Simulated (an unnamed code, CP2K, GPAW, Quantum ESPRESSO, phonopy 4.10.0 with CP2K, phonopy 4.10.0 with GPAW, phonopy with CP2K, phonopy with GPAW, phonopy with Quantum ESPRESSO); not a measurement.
# CaSc (Pm-3m): frozen phonons in the unit cell, part 2 of 2

Is this structure of CaSc (Pm-3m) stable at the zone centre, and do the programs agree?

Quantum ESPRESSO 7.5; DFT PBEsol, scalar-relativistic, plane waves, PseudoDojo norm-conserving pseudopotentials (first level; the others are named where they enter).

So far, highest optical zone-centre mode (no LO-TO term) (cm⁻¹): step 5 (from forces to phonons, Quantum ESPRESSO PBEsol (own cell)) 202.

The structure was built from a prototype and need not be the compound's stable phase.

## 7. Force constants by phonopy, GPAW LDA

Level of this step: DFT LDA, scalar-relativistic, plane waves, GPAW PAW setups (phonopy 4.10.0 with GPAW).

phonons.py

```python
import numpy as np
import phonopy

ph = phonopy.load('phonopy_disp.yaml', produce_fc=False, is_nac=False)
f = np.load('forces.npy')
ph.forces = f - f.mean(axis=1, keepdims=True)
ph.produce_force_constants()
ph.symmetrize_force_constants()
ph.run_qpoints([[0, 0, 0]])
print('THz', np.round(ph.qpoints.frequencies[0], 3))
ph.set_irreps([0, 0, 0], degeneracy_tolerance=0.05)
ph.show_irreps()
```

On the command line:

```console
$ python phonons.py
```

Output:

```text
THz [0.    0.    0.    5.848 5.848 5.848]

-------------------------------
  Irreducible representations
-------------------------------
q-point: [0. 0. 0.]
Point group: m-3m
Point group at q-point: m-3m

Original rotation matrices:

     1         2         3         4         5         6
 --------  --------  --------  --------  --------  --------
  1  0  0  -1  0  0   0 -1  0   0  1  0  -1  0  0   1  0  0
  0  1  0   0 -1  0   1  0  0  -1  0  0   0 -1  0   0  1  0
  0  0  1   0  0 -1   0  0  1   0  0 -1   0  0  1   0  0 -1

     7         8         9        10        11        12
 --------  --------  --------  --------  --------  --------
  0  1  0   0 -1  0   1  0  0  -1  0  0   0 -1  0   0  1  0
 -1  0  0   1  0  0   0 -1  0   0  1  0  -1  0  0   1  0  0
  0  0  1   0  0 -1   0  0 -1   0  0  1   0  0 -1   0  0  1

    13        14        15        16        17        18
 --------  --------  --------  --------  --------  --------
 -1  0  0   1  0  0   0  1  0   0 -1  0   0  0  1   0  0 -1
  0  1  0   0 -1  0   1  0  0  -1  0  0   1  0  0  -1  0  0
  0  0 -1   0  0  1   0  0 -1   0  0  1   0  1  0   0 -1  0

    19        20        21        22        23        24
 --------  --------  --------  --------  --------  --------
  0  0  1   0  0 -1   0  0  1   0  0 -1   0  0  1   0  0 -1
  0 -1  0   0  1  0  -1  0  0   1  0  0   0  1  0   0 -1  0
  1  0  0  -1  0  0   0 -1  0   0  1  0  -1  0  0   1  0  0

    25        26        27        28        29        30
 --------  --------  --------  --------  --------  --------
  0  0 -1   0  0  1   0  0 -1   0  0  1   0  0 -1   0  0  1
  1  0  0  -1  0  0   0 -1  0   0  1  0  -1  0  0   1  0  0
  0 -1  0   0  1  0  -1  0  0   1  0  0   0  1  0   0 -1  0

    31        32        33        34        35        36
 --------  --------  --------  --------  --------  --------
  0  0 -1   0  0  1   0  1  0   0 -1  0   1  0  0  -1  0  0
[...]
37        38        39        40        41        42
 --------  --------  --------  --------  --------  --------
[...]
43        44        45        46        47        48
 --------  --------  --------  --------  --------  --------
[...]
Transformation matrix:

 1.000  0.000  0.000
 0.000  1.000  0.000
 0.000  0.000  1.000

Rotation matrices after transformation matrix:

     E         i        C4        S4       C4^2       sgh
 --------  --------  --------  --------  --------  --------
[...]
C4        S4       C4^2       sgh       C2        sgd
 --------  --------  --------  --------  --------  --------
[...]
C4^2       sgh       C2        sgd       C3        S6
 --------  --------  --------  --------  --------  --------
[...]
C2        sgd       C3        S6        C4        S4
 --------  --------  --------  --------  --------  --------
[...]
C3        S6        C2        sgd       C3        S6
 --------  --------  --------  --------  --------  --------
[...]
C4        S4        C3        S6        C4        S4
 --------  --------  --------  --------  --------  --------
[...]
0  1  0   0 -1  0   0  0  1   0  0 -1   0  0  1   0  0 -1
  1  0  0  -1  0  0   1  0  0  -1  0  0   0 -1  0   0  1  0

    C3        S6        C2        sgd       C3        S6
 --------  --------  --------  --------  --------  --------
  0 -1  0   0  1  0  -1  0  0   1  0  0   0 -1  0   0  1  0
  0  0  1   0  0 -1   0  0  1   0  0 -1   0  0 -1   0  0  1
 -1  0  0   1  0  0   0  1  0   0 -1  0   1  0  0  -1  0  0

    C2        sgd       C3        S6        C4        S4
 --------  --------  --------  --------  --------  --------
 -1  0  0   1  0  0   0  1  0   0 -1  0   1  0  0  -1  0  0
  0  0 -1   0  0  1   0  0 -1   0  0  1   0  0 -1   0  0  1
  0 -1  0   0  1  0  -1  0  0   1  0  0   0  1  0   0 -1  0

Character table:

  1 (  -0.000): T1u
    ( 3,   0.0) ( 3, 180.0) ( 1,   0.0) ( 1, 180.0) ( 1, 180.0) ( 1,   0.0)
    ( 1,   0.0) ( 1, 180.0) ( 1, 180.0) ( 1,   0.0) ( 1, 180.0) ( 1,   0.0)
    ( 1, 180.0) ( 1,   0.0) ( 1, 180.0) ( 1,   0.0) ( 0,   0.0) ( 0,   0.0)
    ( 1, 180.0) ( 1,   0.0) ( 0,   0.0) ( 0,   0.0) ( 1,   0.0) ( 1, 180.0)
    ( 0,   0.0) ( 0,   0.0) ( 1, 180.0) ( 1,   0.0) ( 0,   0.0) ( 0,   0.0)
    ( 1,   0.0) ( 1, 180.0) ( 0,   0.0) ( 0,   0.0) ( 1,   0.0) ( 1, 180.0)
    ( 0,   0.0) ( 0,   0.0) ( 1, 180.0) ( 1,   0.0) ( 0,   0.0) ( 0,   0.0)
    ( 1, 180.0) ( 1,   0.0) ( 0,   0.0) ( 0,   0.0) ( 1,   0.0) ( 1, 180.0)

  4 (   5.848): T1u
    ( 3,   0.0) ( 3, 180.0) ( 1,   0.0) ( 1, 180.0) ( 1, 180.0) ( 1,   0.0)
    ( 1,   0.0) ( 1, 180.0) ( 1, 180.0) ( 1,   0.0) ( 1, 180.0) ( 1,   0.0)
    ( 1, 180.0) ( 1,   0.0) ( 1, 180.0) ( 1,   0.0) ( 0,   0.0) ( 0,   0.0)
    ( 1, 180.0) ( 1,   0.0) ( 0,   0.0) ( 0,   0.0) ( 1,   0.0) ( 1, 180.0)
    ( 0,   0.0) ( 0,   0.0) ( 1, 180.0) ( 1,   0.0) ( 0,   0.0) ( 0,   0.0)
    ( 1,   0.0) ( 1, 180.0) ( 0,   0.0) ( 0,   0.0) ( 1,   0.0) ( 1, 180.0)
    ( 0,   0.0) ( 0,   0.0) ( 1, 180.0) ( 1,   0.0) ( 0,   0.0) ( 0,   0.0)
    ( 1, 180.0) ( 1,   0.0) ( 0,   0.0) ( 0,   0.0) ( 1,   0.0) ( 1, 180.0)
```

Worked out from the results:

```
highest optical zone-centre mode (no LO-TO term) : 195.1 cm⁻¹
lowest optical zone-centre mode                  : 195.1 cm⁻¹
```

No LO-TO term; unit eigenvectors of the mass-weighted matrix. The modes at Γ (shares of kinetic energy by element, %):

```tsv
mode	frequency (cm⁻¹)	symmetry	Ca %	Sc %
1	0.0	T1u	47	53
2	0.0	T1u	47	53
3	0.0	T1u	47	53
4	195.1	T1u	53	47
5	195.1	T1u	53	47
6	195.1	T1u	53	47
```

The highest optical mode goes from 202 cm⁻¹ in the first level to 195 cm⁻¹ in the same cell, which was relaxed with PBEsol and not with LDA.

## 8. Side by side: Quantum ESPRESSO PBEsol PseudoDojo 70 (own cell) and GPAW LDA 500

Both runs label their modes, so like is set beside like.

Worked out from the results:

- root-mean-square difference: 6.74 cm⁻¹
- largest difference: 6.74 cm⁻¹

Optical modes, paired by symmetry label. Frequencies side by side, by row:

```tsv
q (reciprocal lattice)	mode	Quantum ESPRESSO PBEsol PseudoDojo 70 (own cell) (cm⁻¹)	GPAW LDA 500 (cm⁻¹)
0 0 0	4	201.8	195.1
0 0 0	5	201.8	195.1
0 0 0	6	201.8	195.1
```

The largest difference on the solved modes is 6.7 cm⁻¹, 3.3 % of the first level's highest frequency, on a mode that goes from 202 to 195 cm⁻¹.

## 9. Forces on displaced atoms, GPAW LDA szp(dzp)

Atomic orbitals (szp(dzp)) on a grid make a smaller and less complete basis than plane waves.

This step: DFT LDA, scalar-relativistic, numerical atomic orbitals (szp(dzp)), GPAW PAW setups (GPAW 26.7.0).

forces.py

```python
import os
import numpy as np
from ase.io import read, write
from gpaw import GPAW, FermiDirac
from glob import glob
from ase.parallel import parprint, world

def calculator(label):
    return GPAW(mode='lcao', basis='szp(dzp)', h=0.14, xc='LDA', kpts={'size': (10, 10, 10), 'gamma': True},
                occupations=FermiDirac(0.1), convergence={'density': 1e-7}, maxiter=200, txt=label + '.txt')

forces = []
for name in sorted(glob('POSCAR-*')):
    atoms = read(name, format='vasp')
    atoms.calc = calculator(name.replace('POSCAR', 'disp'))
    forces.append(atoms.get_forces())
    parprint(name, 'energy', round(atoms.get_potential_energy(), 6), 'eV  largest force', round(float(abs(forces[-1]).max()), 5), 'eV/A', flush=True)
if world.rank == 0:
    np.save('forces.npy', np.array(forces))
```

POSCAR

```
Ca Sc
 1.0000000000000000
     3.9297624000000018    0.0000000000000000    0.0000000000000000
     0.0000000000000000    3.9297624000000018    0.0000000000000000
     0.0000000000000000    0.0000000000000000    3.9297624000000018
 Ca  Sc 
   1   1
Direct
  0.0000000000000000  0.0000000000000000  0.0000000000000000
  0.5000000000000000  0.5000000000000000  0.5000000000000000
```

displace.py

```python
import phonopy
from phonopy.interface.calculator import read_crystal_structure, write_supercells_with_displacements

cell, info = read_crystal_structure('POSCAR', interface_mode='vasp')
ph = phonopy.Phonopy(cell, supercell_matrix=[1, 1, 1], primitive_matrix='P')
ph.generate_displacements(distance=0.03)
write_supercells_with_displacements('vasp', ph.supercell, ph.supercells_with_displacements)
ph.save('phonopy_disp.yaml')
print(len(ph.supercells_with_displacements), 'displaced supercells of', len(ph.supercell), 'atoms')
```

On the command line:

```console
$ python displace.py
$ mpirun -n 4 gpaw python forces.py
```

Output:

```text
POSCAR-001 energy -6.313198 eV  largest force 0.08881 eV/A
POSCAR-002 energy -6.313282 eV  largest force 0.08881 eV/A
```

Numbers from this step:

| Quantity | Value |
| --- | --- |
| net force left over, by displaced cell | 7.50e-4, 0.00127 eV/Å |

The largest force component is 0.089 eV/Å.

## 10. From forces to phonons, GPAW LDA szp(dzp)

phonons.py is that of step 7.

On the command line:

```console
$ python phonons.py
```

Output:

```text
THz [0.    0.    0.    5.827 5.827 5.827]

-------------------------------
  Irreducible representations
-------------------------------
q-point: [0. 0. 0.]
Point group: m-3m
Point group at q-point: m-3m

Original rotation matrices:

     1         2         3         4         5         6
 --------  --------  --------  --------  --------  --------
  1  0  0  -1  0  0   0 -1  0   0  1  0  -1  0  0   1  0  0
  0  1  0   0 -1  0   1  0  0  -1  0  0   0 -1  0   0  1  0
  0  0  1   0  0 -1   0  0  1   0  0 -1   0  0  1   0  0 -1

     7         8         9        10        11        12
 --------  --------  --------  --------  --------  --------
[...]
13        14        15        16        17        18
 --------  --------  --------  --------  --------  --------
[...]
37        38        39        40        41        42
[...]
43        44        45        46        47        48
[...]
Transformation matrix:

 1.000  0.000  0.000
 0.000  1.000  0.000
 0.000  0.000  1.000

Rotation matrices after transformation matrix:

[...]
C4        S4       C4^2       sgh       C2        sgd
[...]
C4^2       sgh       C2        sgd       C3        S6
[...]
C2        sgd       C3        S6        C4        S4
[...]
C3        S6        C2        sgd       C3        S6
[...]
C4        S4        C3        S6        C4        S4
[...]
C3        S6        C2        sgd       C3        S6
 --------  --------  --------  --------  --------  --------
[...]
C2        sgd       C3        S6        C4        S4
 --------  --------  --------  --------  --------  --------
[...]
0  0 -1   0  0  1   0  0 -1   0  0  1   0  0 -1   0  0  1
  0 -1  0   0  1  0  -1  0  0   1  0  0   0  1  0   0 -1  0

Character table:

  1 (  -0.000): T1u
    ( 3,   0.0) ( 3, 180.0) ( 1,   0.0) ( 1, 180.0) ( 1, 180.0) ( 1,   0.0)
    ( 1,   0.0) ( 1, 180.0) ( 1, 180.0) ( 1,   0.0) ( 1, 180.0) ( 1,   0.0)
    ( 1, 180.0) ( 1,   0.0) ( 1, 180.0) ( 1,   0.0) ( 0,   0.0) ( 0,   0.0)
[...]
4 (   5.827): T1u
[...]
( 0,   0.0) ( 0,   0.0) ( 1, 180.0) ( 1,   0.0) ( 0,   0.0) ( 0,   0.0)
    ( 1, 180.0) ( 1,   0.0) ( 0,   0.0) ( 0,   0.0) ( 1,   0.0) ( 1, 180.0)
```

Worked out from the results:

- highest optical zone-centre mode (no LO-TO term): 194.4 cm⁻¹
- lowest optical zone-centre mode: 194.4 cm⁻¹

No LO-TO term; unit eigenvectors of the mass-weighted matrix. Modes at Γ, with each element's share of the kinetic energy:

```tsv
mode	frequency (cm⁻¹)	symmetry	Ca %	Sc %
1	0.0	T1u	47	53
2	0.0	T1u	47	53
3	0.0	T1u	47	53
4	194.4	T1u	53	47
5	194.4	T1u	53	47
6	194.4	T1u	53	47
```

The highest optical mode goes from 202 cm⁻¹ in the first level to 194 cm⁻¹ in the same cell, which was relaxed with PBEsol and not with LDA.

## 11. The two compared: Quantum ESPRESSO PBEsol PseudoDojo 70 (own cell) and GPAW LDA szp(dzp)

Numbers from this step:

```yaml
root_mean_square_difference: 7.45 cm⁻¹
largest_difference: 7.45 cm⁻¹
```

Optical modes, paired by symmetry label. Frequencies side by side, by row:

```tsv
q (reciprocal lattice)	mode	Quantum ESPRESSO PBEsol PseudoDojo 70 (own cell) (cm⁻¹)	GPAW LDA szp(dzp) (cm⁻¹)
0 0 0	4	201.8	194.4
0 0 0	5	201.8	194.4
0 0 0	6	201.8	194.4
```

The largest difference on the solved modes is 7.5 cm⁻¹, 3.7 % of the first level's highest frequency, on a mode that goes from 202 to 194 cm⁻¹.

## 12. Forces on displaced atoms, CP2K GFN1-xTB

Extended tight binding keeps a minimal basis and fitted matrix elements, to save cost against DFT; its parameters were fitted to molecules.

This step: GFN1-xTB tight binding, periodic (CP2K 2026.2).

forces.py

```python
import os
import numpy as np
from ase.io import read, write
from ase.calculators.cp2k import CP2K
from glob import glob

INP = '''&FORCE_EVAL
 &DFT
  &QS
   METHOD xTB
   EPS_DEFAULT 1E-12
   &XTB
    GFN_TYPE 1
    DO_EWALD T
    CHECK_ATOMIC_CHARGES F
   &END
  &END
  &POISSON
   &EWALD
    EWALD_TYPE SPME
    ALPHA 1.0
    GMAX 75
   &END
  &END
  &KPOINTS
   SCHEME MONKHORST-PACK 10 10 10
   GAMMA_CENTERED T
  &END
  &SCF
   EPS_SCF 1E-6
   SCF_GUESS ATOMIC
   ADDED_MOS 8
   &DIAGONALIZATION
   &END
   &MIXING
    METHOD BROYDEN_MIXING
    ALPHA 0.2
    NBUFFER 10
   &END
   &SMEAR
    METHOD FERMI_DIRAC
    ELECTRONIC_TEMPERATURE 1160
   &END
  &END
 &END
&END'''

def calculator(label):
    return CP2K(command='mpirun -n 4 cp2k.psmp -s', label=label, xc=None, basis_set=None, basis_set_file=None, potential_file=None,
                pseudo_potential=None, cutoff=None, max_scf=200, poisson_solver=None, stress_tensor=False, print_level='MEDIUM', inp=INP)

forces = []
for name in sorted(glob('POSCAR-*')):
    atoms = read(name, format='vasp')
    atoms.calc = calculator(name.replace('POSCAR', 'disp'))
    forces.append(atoms.get_forces())
    print(name, 'energy', round(atoms.get_potential_energy(), 6), 'eV  largest force', round(float(abs(forces[-1]).max()), 5), 'eV/A', flush=True)
    atoms.calc.close()
np.save('forces.npy', np.array(forces))
```

POSCAR is that of step 9.

displace.py is that of step 9.

On the command line:

```console
$ python displace.py
$ python forces.py
```

Output:

```text
POSCAR-001 energy -44.937248 eV  largest force 0.02953 eV/A
POSCAR-002 energy -44.937248 eV  largest force 0.02953 eV/A
```

Numbers from this step:

```
net force left over, by displaced cell : 0, 0 eV/Å
```

The largest force component is 0.030 eV/Å.

## 13. From forces to phonons, CP2K GFN1-xTB

phonons.py is that of step 10.

On the command line:

```console
$ python phonons.py
```

Output:

```text
THz [-0.     0.     0.     3.369  3.369  3.369]

-------------------------------
  Irreducible representations
-------------------------------
q-point: [0. 0. 0.]
Point group: m-3m
Point group at q-point: m-3m

Original rotation matrices:

     1         2         3         4         5         6
 --------  --------  --------  --------  --------  --------
  1  0  0  -1  0  0   0 -1  0   0  1  0  -1  0  0   1  0  0
  0  1  0   0 -1  0   1  0  0  -1  0  0   0 -1  0   0  1  0
  0  0  1   0  0 -1   0  0  1   0  0 -1   0  0  1   0  0 -1

     7         8         9        10        11        12
 --------  --------  --------  --------  --------  --------
[...]
13        14        15        16        17        18
 --------  --------  --------  --------  --------  --------
[...]
37        38        39        40        41        42
[...]
43        44        45        46        47        48
[...]
Transformation matrix:

 1.000  0.000  0.000
 0.000  1.000  0.000
 0.000  0.000  1.000

[...]
C4        S4       C4^2       sgh       C2        sgd
[...]
C4^2       sgh       C2        sgd       C3        S6
[...]
C2        sgd       C3        S6        C4        S4
[...]
C3        S6        C2        sgd       C3        S6
[...]
C4        S4        C3        S6        C4        S4
[...]
C3        S6        C2        sgd       C3        S6
 --------  --------  --------  --------  --------  --------
[...]
C2        sgd       C3        S6        C4        S4
 --------  --------  --------  --------  --------  --------
[...]
0  0 -1   0  0  1   0  0 -1   0  0  1   0  0 -1   0  0  1
  0 -1  0   0  1  0  -1  0  0   1  0  0   0  1  0   0 -1  0

Character table:

  1 (  -0.000): T1u
    ( 3,   0.0) ( 3, 180.0) ( 1,   0.0) ( 1, 180.0) ( 1, 180.0) ( 1,   0.0)
    ( 1,   0.0) ( 1, 180.0) ( 1, 180.0) ( 1,   0.0) ( 1, 180.0) ( 1,   0.0)
    ( 1, 180.0) ( 1,   0.0) ( 1, 180.0) ( 1,   0.0) ( 0,   0.0) ( 0,   0.0)
[...]
4 (   3.369): T1u
[...]
( 0,   0.0) ( 0,   0.0) ( 1, 180.0) ( 1,   0.0) ( 0,   0.0) ( 0,   0.0)
    ( 1, 180.0) ( 1,   0.0) ( 0,   0.0) ( 0,   0.0) ( 1,   0.0) ( 1, 180.0)
```

Numbers from this step:

| Property | Result |
| --- | --- |
| highest optical zone-centre mode (no LO-TO term) | 112.4 cm⁻¹ |
| lowest optical zone-centre mode | 112.4 cm⁻¹ |

No LO-TO term; unit eigenvectors of the mass-weighted matrix. The modes at Γ (shares of kinetic energy by element, %):

```tsv
mode	frequency (cm⁻¹)	symmetry	Ca %	Sc %
1	0.0	T1u	47	53
2	0.0	T1u	47	53
3	0.0	T1u	47	53
4	112.4	T1u	53	47
5	112.4	T1u	53	47
6	112.4	T1u	53	47
```

The highest optical mode goes from 202 cm⁻¹ in the first level to 112 cm⁻¹ in the same cell, which was relaxed with PBEsol and not with GFN1-xTB.

## 14. Side by side: Quantum ESPRESSO PBEsol PseudoDojo 70 (own cell) and CP2K GFN1-xTB

Worked out from the results:

```yaml
root_mean_square_difference: 89.43 cm⁻¹
largest_difference: 89.43 cm⁻¹
```

Optical modes, paired by symmetry label. Frequencies side by side, by row:

```tsv
q (reciprocal lattice)	mode	Quantum ESPRESSO PBEsol PseudoDojo 70 (own cell) (cm⁻¹)	CP2K GFN1-xTB (cm⁻¹)
0 0 0	4	201.8	112.4
0 0 0	5	201.8	112.4
0 0 0	6	201.8	112.4
```

The largest difference on the solved modes is 89.4 cm⁻¹, 44 % of the first level's highest frequency, on a mode that goes from 202 to 112 cm⁻¹.

## 15. All levels side by side

Results are set side by side.

Optical modes at the zone centre, no LO-TO term. Levels:

```tsv
level	volume (Å³/atom)	highest (cm⁻¹)	median (cm⁻¹)	lowest optical (cm⁻¹)	imaginary modes
Quantum ESPRESSO PBEsol PseudoDojo 70 (own cell)	30.34	201.8	201.8	201.8	0
GPAW LDA 500	30.34	195.1	195.1	195.1	0
GPAW LDA szp(dzp)	30.34	194.4	194.4	194.4	0
CP2K GFN1-xTB	30.34	112.4	112.4	112.4	0
```

The highest mode spans 112.4 to 201.8 cm⁻¹ over the rows.

## 16. Outcome

* space group after relaxation: Pm-3m
* highest and lowest optical mode, Quantum ESPRESSO PBEsol PseudoDojo 70 (own cell): 202 and 202 cm⁻¹
* highest and lowest optical mode, GPAW LDA 500: 195 and 195 cm⁻¹
* highest and lowest optical mode, GPAW LDA szp(dzp): 194 and 194 cm⁻¹
* highest and lowest optical mode, CP2K GFN1-xTB: 112 and 112 cm⁻¹
* highest optical zone-centre mode (no LO-TO term) (first level): 201.8 cm⁻¹

With Quantum ESPRESSO PBEsol the optical modes of CaSc at the zone centre lie at 202 cm⁻¹, so it is stable at Γ. In the first level's cell, GPAW LDA 500 misses Quantum ESPRESSO PBEsol PseudoDojo 70 by 3.3 %, and CP2K GFN1-xTB, the farthest, misses it by 44 % of its highest frequency (root mean square). Of the further levels GPAW LDA 500 and GPAW LDA szp(dzp) stand closest, 0.35 % apart by the same measure, nearer to each other than either is to the first. No row of the table has an imaginary mode at the zone centre; other wavevectors were not solved. Fitted and semiempirical models are trusted only near the systems that they were fitted to. These are harmonic frequencies at zero temperature: anharmonic shifts and linewidths and thermal expansion are left out. In a metal the frequencies hang on the k mesh and the smearing, most of all near Kohn anomalies. The runs are without spin polarisation, although the cell has an odd electron count or an open d or f shell, so a magnetic state was not tested. The unnamed code's run uses PAW files made for PBE under another functional. The structure is a hypothetical one, built on a prototype. The electrons are smeared by 0.0999611 and 0.1 eV in the forces, which acts like an electron temperature; in a metal or semimetal, modes can move by several per cent with it and with the k mesh.

[Host names and launcher messages were left out of these logs when they were recorded.]

[Logs are printed without paths, hosts, clocks, repeated set-up lines and the standing remarks that a program may print on its own settings, such as how far it seeks lower states.]

[Hosts, paths, dates, database ids (printed as entryN), source tags and the programs' standing remarks are cut or masked in the printed files.]
